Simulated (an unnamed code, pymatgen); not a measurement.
# Ca2ScP2: diffraction from a script

Aim: the powder lines of Ca2ScP2, from the structure by a short script. A made-up structure: cell and coordinates come from a PBE relaxation of a made-up starting structure.

Library: pymatgen 2026.9.24; kinematic powder X-ray diffraction, neutral independent atoms without anomalous dispersion, Lorentz-polarisation factor of an unpolarised beam without monochromator. For the neutron runs: kinematic powder neutron diffraction, constant wavelength, bound coherent scattering lengths of natural elements, Lorentz factor 1/(sin² θ cos θ), nuclear scattering alone.

## Run 1: X-rays of λ = 0.6887 Å

sample.cif:

```cif
data_sample
_cell_length_a 4.00142
_cell_length_b 4.00142
_cell_length_c 9.80277
_cell_angle_alpha 90.0000
_cell_angle_beta 90.0000
_cell_angle_gamma 120.0000
_space_group_name_H-M_alt 'P-3m1'
_space_group_IT_number 164
loop_
_space_group_symop_operation_xyz
  'x,y,z'
  '-x,-y,-z'
  '-y,x-y,z'
  'y,-x+y,-z'
  '-x+y,-x,z'
  'x-y,x,-z'
  'y,x,-z'
  '-y,-x,z'
  'x-y,-y,-z'
  '-x+y,y,z'
  '-x,-x+y,-z'
  'x,x-y,z'
loop_
_atom_site_label
_atom_site_type_symbol
_atom_site_fract_x
_atom_site_fract_y
_atom_site_fract_z
_atom_site_occupancy
  Sc1 Sc 0.000000 0.000000 0.000000 1
  Ca1 Ca 0.333333 0.666667 0.30439 1
  P1 P 0.333333 0.666667 0.85121 1
```

run.py:

```python
from pymatgen.analysis.diffraction.xrd import XRDCalculator
from pymatgen.core import Structure

s = Structure.from_file("sample.cif")
print(s.composition.formula, "|", len(s), "sites | density %.3f g/cm^3" % s.density)
calc = XRDCalculator(wavelength=0.6887)
pat = calc.get_pattern(s, two_theta_range=(2, 25))
print("2theta      d       I   hkl x multiplicity")
for tt, d, i, hkls in zip(pat.x, pat.d_hkls, pat.y, pat.hkls):
    if i >= 0.5:
        print("%7.3f %7.4f %7.2f  " % (tt, d, i) + " ".join("(" + " ".join(map(str, h["hkl"])) + ")x%d" % h["multiplicity"] for h in hkls))
```

```console
$ python run.py
```

```text
Ca2 Sc1 P2 | 5 sites | density 2.285 g/cm^3
2theta      d       I   hkl x multiplicity
  4.026  9.8028   57.61  (0 0 0 1)x2
  8.057  4.9014    6.27  (0 0 0 2)x2
 11.406  3.4653    4.20  (1 0 -1 0)x6
 12.099  3.2676    4.89  (0 0 0 3)x2
 12.100  3.2672   19.78  (1 0 -1 1)x12
 13.980  2.8296  100.00  (1 0 -1 2)x12
 16.657  2.3774   16.18  (1 0 -1 3)x12
 19.820  2.0009   30.31  (1 0 -1 4)x12
 19.821  2.0007   39.02  (2 -1 -1 0)x6
 20.232  1.9606    0.57  (0 0 0 5)x2
 20.234  1.9603    5.63  (2 -1 -1 1)x12
 21.427  1.8523    2.55  (2 -1 -1 2)x12
 22.927  1.7327    0.55  (2 0 -2 0)x6
 23.285  1.7064   12.49  (1 0 -1 5)x12
 23.286  1.7063    4.50  (2 -1 -1 3)x12
 23.287  1.7062    3.03  (2 0 -2 1)x12
 24.335  1.6338    3.29  (0 0 0 6)x2
 24.338  1.6336   19.25  (2 0 -2 2)x12
```

It took 1.2 s on 4 threads of Intel(R) Xeon(R) Platinum 8375C CPU @ 2.90GHz (Ice Lake), with other jobs on the host, peak memory 0.16 GiB.

18 lines are printed; the strongest is 102 at 13.98° (d = 2.830 Å).

## Run 2: neutrons of λ = 1.622 Å

Contents of run.py:

```python
from pymatgen.analysis.diffraction.neutron import NDCalculator
from pymatgen.io.cif import CifParser

s = CifParser("sample.cif", occupancy_tolerance=1.01).parse_structures(primitive=False)[0]
print(s.composition.formula, "|", len(s), "sites | density %.3f g/cm^3" % s.density)
calc = NDCalculator(wavelength=1.622, debye_waller_factors={"Sc": 0.3, "Ca": 0.35, "P": 0.42})
pat = calc.get_pattern(s, two_theta_range=(5, 80))
print("2theta      d       I   hkl x multiplicity")
for tt, d, i, hkls in zip(pat.x, pat.d_hkls, pat.y, pat.hkls):
    if i >= 0.5:
        print("%7.3f %7.4f %7.2f  " % (tt, d, i) + " ".join("(" + " ".join(map(str, h["hkl"])) + ")x%d" % h["multiplicity"] for h in hkls))
```

```console
$ python run.py
```

```text
Ca2 Sc1 P2 | 5 sites | density 2.285 g/cm^3
2theta      d       I   hkl x multiplicity
  9.491  9.8028   92.88  (0 0 0 1)x2
 27.069  3.4653    0.93  (1 0 -1 0)x6
 28.741  3.2676    5.14  (0 0 0 3)x2
 28.745  3.2672   31.84  (1 0 -1 1)x12
 33.311  2.8296  100.00  (1 0 -1 2)x12
 38.650  2.4507    0.85  (0 0 0 4)x2
 39.892  2.3774   32.50  (1 0 -1 3)x12
 47.822  2.0009   42.99  (1 0 -1 4)x12
 47.827  2.0007   53.35  (2 -1 -1 0)x6
 48.877  1.9603   23.39  (2 -1 -1 1)x12
 56.754  1.7064   27.60  (1 0 -1 5)x12
 56.758  1.7063    8.99  (2 -1 -1 3)x12
 56.760  1.7062    9.24  (2 0 -2 1)x12
 59.523  1.6338    7.28  (0 0 0 6)x2
 59.531  1.6336   35.22  (2 0 -2 2)x12
 63.106  1.5498    2.23  (2 -1 -1 4)x12
 63.984  1.5308   14.31  (2 0 -2 3)x12
 66.569  1.4778    2.50  (1 0 -1 6)x12
 69.952  1.4148   22.96  (2 0 -2 4)x12
 70.778  1.4004    7.48  (0 0 0 7)x2
 77.309  1.2984    1.55  (1 0 -1 7)x12
 77.314  1.2983   17.27  (2 0 -2 5)x12
 77.319  1.2982   11.66  (3 -1 -2 1)x24
 79.714  1.2655   28.36  (2 -1 -1 6)x12
 79.721  1.2654   45.76  (3 -1 -2 2)x24
```

Run time: 1.2 s on 4 threads of Intel(R) Xeon(R) Platinum 8375C CPU @ 2.90GHz (Ice Lake), with other jobs on the host, peak memory 0.16 GiB.

25 lines are printed; the strongest is 102 at 33.31° (d = 2.830 Å).

## Run 3

File run.py:

```python
from pymatgen.analysis.diffraction.xrd import XRDCalculator
from pymatgen.core import Structure

s = Structure.from_file("sample.cif")
print(s.composition.formula, "|", len(s), "sites | density %.3f g/cm^3" % s.density)
calc = XRDCalculator(wavelength="CuKa1", debye_waller_factors={"Sc": 0.0118, "Ca": 0.0134, "P": 0.011})
pat = calc.get_pattern(s, two_theta_range=(10, 60))
print("2theta      d       I   hkl x multiplicity")
for tt, d, i, hkls in zip(pat.x, pat.d_hkls, pat.y, pat.hkls):
    if i >= 2:
        print("%7.3f %7.4f %7.2f  " % (tt, d, i) + " ".join("(" + " ".join(map(str, h["hkl"])) + ")x%d" % h["multiplicity"] for h in hkls))
```

```console
$ python run.py
```

```text
Ca2 Sc1 P2 | 5 sites | density 2.285 g/cm^3
2theta      d       I   hkl x multiplicity
 18.084  4.9014    6.64  (0 0 0 2)x2
 25.686  3.4653    4.32  (1 0 -1 0)x6
 27.270  3.2676    4.99  (0 0 0 3)x2
 27.273  3.2672   20.21  (1 0 -1 1)x12
 31.594  2.8296  100.00  (1 0 -1 2)x12
 37.811  2.3774   15.62  (1 0 -1 3)x12
 45.284  2.0009   27.96  (1 0 -1 4)x12
 45.288  2.0007   36.00  (2 -1 -1 0)x6
 46.275  1.9603    5.16  (2 -1 -1 1)x12
 49.145  1.8523    2.30  (2 -1 -1 2)x12
 53.668  1.7064   10.95  (1 0 -1 5)x12
 53.672  1.7063    3.94  (2 -1 -1 3)x12
 53.674  1.7062    2.65  (2 0 -2 1)x12
 56.259  1.6338    2.84  (0 0 0 6)x2
 56.267  1.6336   16.61  (2 0 -2 2)x12
```

Run time: 1.2 s on 4 threads of Intel(R) Xeon(R) Platinum 8375C CPU @ 2.90GHz (Ice Lake) (shared host), peak memory 0.16 GiB.

What went wrong?

The fault: U values given where B is asked. The program takes B = 8π²U, about 79 times U, so these values damp almost nothing and high-angle lines come out too strong. This output isn't the pattern of the compound under the conditions meant.

## Run 4: Cu Kα (mean) X-rays, λ = 1.54184 Å

File POSCAR:

```
sample
1.0
    4.0014195500     0.0000000000     0.0000000000
   -2.0007097800     3.4653309800     0.0000000000
    0.0000000000     0.0000000000     9.8027732500
Sc Ca P
1 2 2
Direct
0.00000000 0.00000000 0.00000000
0.33333333 0.66666667 0.30439000
0.66666667 0.33333333 0.69561000
0.33333333 0.66666667 0.85121000
0.66666667 0.33333333 0.14879000
```

File run.py:

```python
from pymatgen.analysis.diffraction.xrd import XRDCalculator
from pymatgen.core import Structure

s = Structure.from_file("POSCAR")
print(s.composition.formula, "|", len(s), "sites | density %.3f g/cm^3" % s.density)
calc = XRDCalculator(wavelength="CuKa", debye_waller_factors={"Sc": 0.42, "Ca": 0.42, "P": 0.45})
pat = calc.get_pattern(s, two_theta_range=(10, 80))
print("two_theta,d_spacing,intensity,reflections")
for tt, d, i, hkls in zip(pat.x, pat.d_hkls, pat.y, pat.hkls):
    if i < 1:
        continue
    print(f"{tt:.3f},{d:.4f},{i:.2f}," + " ".join("(" + " ".join(map(str, h["hkl"])) + ")x%d" % h["multiplicity"] for h in hkls))
```

```console
$ python run.py
```

```text
Ca2 Sc1 P2 | 5 sites | density 2.285 g/cm^3
two_theta,d_spacing,intensity,reflections
18.099,4.9014,6.76,(0 0 0 2)x2
25.708,3.4653,4.36,(1 0 -1 0)x6
27.293,3.2676,5.03,(0 0 0 3)x2
27.296,3.2672,20.37,(1 0 -1 1)x12
31.620,2.8296,100.00,(1 0 -1 2)x12
37.843,2.3774,15.45,(1 0 -1 3)x12
45.323,2.0009,27.24,(1 0 -1 4)x12
45.328,2.0007,35.07,(2 -1 -1 0)x6
46.316,1.9603,5.01,(2 -1 -1 1)x12
49.188,1.8523,2.22,(2 -1 -1 2)x12
53.717,1.7064,10.46,(1 0 -1 5)x12
53.720,1.7063,3.80,(2 -1 -1 3)x12
53.722,1.7062,2.55,(2 0 -2 1)x12
56.310,1.6338,2.70,(0 0 0 6)x2
56.317,1.6336,15.76,(2 0 -2 2)x12
60.479,1.5308,3.31,(2 0 -2 3)x12
66.036,1.4148,7.67,(2 0 -2 4)x12
66.803,1.4004,2.28,(0 0 0 7)x2
72.852,1.2983,3.73,(2 0 -2 5)x12
72.857,1.2982,1.64,(3 -1 -2 1)x24
75.063,1.2655,6.24,(2 -1 -1 6)x12
75.070,1.2654,12.11,(3 -1 -2 2)x24
78.709,1.2157,2.84,(3 -1 -2 3)x24
```

Time and hardware: 1.5 s on 4 threads of Intel(R) Xeon(R) Platinum 8375C CPU @ 2.90GHz (Ice Lake) (shared host), peak memory 0.16 GiB.

23 lines are printed; the strongest is 102 at 31.62° (d = 2.830 Å).

**Reading.** The cell of run 1 is trigonal, P-3m1. In the true structure no condition holds for general hkl: the lattice is primitive. The space group sets no further condition on zones or rows. Absences alone leave P3, P-3, P312, P321, P3m1, P31m, P-31m, P-3m1, P6, P-6, P6/m, P622, P6mm, P-6m2, P-62m and P6/mmm; intensities must choose among them. pymatgen writes hexagonal indices with four numbers and prints one member of each family of equal d, which need not be the member that the centring allows; its multiplicities count absent members too.

[Logs are printed without paths, hosts, clocks, repeated set-up lines and the standing remarks that a program may print on its own settings, such as how far it seeks lower states.]

[A formula made up here can match a known compound.]
